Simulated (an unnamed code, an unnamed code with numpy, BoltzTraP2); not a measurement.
## CuAgI2 (invented, CuAu-ordered zincblende type): hole mobility, acoustic against temperature, fitted and tested on a withheld row

System: CuAgI2 (invented, CuAu-ordered zincblende type), 1 Cu, 1 Ag and 2 I in the cell, space group P-4m2. Cell as run: a = 4.440, b = 4.440, c = 6.493 Å, angles 90.0, 90.0, 90.0°, 4 atoms. From the study “CuAgI2 (invented, CuAu-ordered zincblende type): polar coupling, polarons and model mobilities”.

Method: DFT PBE, scalar-relativistic, plane waves, PAW (unnamed code). Settings shared by all rows: cutoff 420 eV. The relaxation-time mobilities include in-scattering, computed again from the inputs after a first pass without it. The continuum model cannot tell whether a carrier traps itself on a few atoms, as holes do in many halides and oxides. Two models stand side by side: the polaron model dresses the carrier and counts polar modes alone, while the relaxation-time model keeps the bare mass and adds acoustic and impurity scattering, so their mobilities need not agree. Hellwarth's formula also reads low where kT is well under the phonon energy, by about 3kT/2ħω. These are closed-form models on parabolic, isotropic bands, good for trends.

Models at n = N_ionised = 1e16 cm^-3; no intervalley or optical deformation scattering.

Computed values, one withheld:

```csv
temperature (K),"hole mobility, acoustic (cm²/Vs)"
100,691.0
150,376.0
200,244.0
300,133.0
400,?
500,61.8
700,37.3
```

What hole mobility, acoustic should the row at temperature = 400 K hold? Fit a suitable law to the other rows.

**Law.** Phonon-limited mobilities often follow a power of the temperature over a limited range, a straight line of ln μ against ln T. Only rows from 200 K up are used. In symbols, ln μ = c0 + c1 ln T, with hole mobility, acoustic in cm²/Vs.

**Fit.** Least squares on 4 rows: the means are 5.94195 for ln T and 4.5326 for ln μ; the sums about the means are Sxx = 0.916402 and Sxy = -1.374. So c1 = Sxy/Sxx = -1.4993 and c0 = 4.5326 − c1 × 5.94195 = 13.442.

```csv
temperature (K),ln T,ln μ,computed,fit,computed − fit
200,5.2983,5.4972,244.0,244.27,-0.27
300,5.7038,4.8903,133.0,132.99,0.01
500,6.2146,4.1239,61.8,61.83,-0.03
700,6.5511,3.6190,37.3,37.34,-0.04
```

The exponent is c1 = -1.5, so μ goes as T^-1.5 over this range. This recovers the T^(−3/2) law that the deformation-potential formula has built in.

**Prediction.** At temperature = 400 K, ln T = 5.9915, the fit gives ln μ = 4.4589, so the law predicts 86.40 cm²/Vs. The computed value is 86.4 cm²/Vs, within one unit of its last digit of the prediction. The row lies between fitted rows, so this is an interpolation.

Measured cost of this study's runs, whether or not they are used above (CuAgI2, 4 atoms), all on 2 threads of Arm Neoverse V2, shared host:

| program | run | level | k-mesh | cutoff | dense mesh | runs | wall time |
| --- | --- | --- | --- | --- | --- | --- | --- |
| unnamed code | SCF | PBE | 4×4×4 | 420 eV | – | 1 | 4.4 s |
| unnamed code | cell relaxation | PBE | 4×4×4 | 420 eV | – | 1 | 20 s |
| unnamed code | cell relaxation | PBE | 6×6×4 | 420 eV | – | 2 | 18 to 51 s each |
| unnamed code | SCF, dense-mesh levels and bands, from a saved state | PBE | 6×6×4 | 420 eV | 14×14×10 | 1 | 60 s |
| unnamed code | SCF and states at listed k-points, from a saved state | PBE | 6×6×4 | 420 eV | – | 1 | 38 s |
| BoltzTraP2 | BoltzTraP2 interpolation and integration | PBE | – | – | 14×14×10 | 1 | 4.4 s |
| unnamed code | relaxation of atoms and states at listed k-points | PBE | 6×6×4 | 420 eV | – | 6 | 14 to 46 s each |
| unnamed code | DFPT phonons | PBE | 6×6×4 | 420 eV | – | 1 | 3.6 min |
| unnamed code | SCF | PBE, spin-orbit | 6×6×4 | 420 eV | – | 2 | 37 to 53 s each |
| unnamed code | SCF, dense-mesh levels and bands, from a saved state | PBE, spin-orbit | 6×6×4 | 420 eV | 12×12×8 | 1 | 4.9 min |
| unnamed code | SCF and states at listed k-points, from a saved state | PBE, spin-orbit | 6×6×4 | 420 eV | – | 1 | 4.5 min |
| BoltzTraP2 | BoltzTraP2 interpolation and integration | PBE, spin-orbit | – | – | 12×12×8 | 1 | 3.3 s |

[Launcher and loader lines and one remark on files are left out of these logs.]

[Logs are printed without paths, hosts, clocks, repeated set-up lines and the standing remarks that a program may print on its own settings, such as how far it seeks lower states.]

[Hosts, paths, dates, database ids (printed as entryN), source tags and the programs' standing remarks are cut or masked in the printed files.]
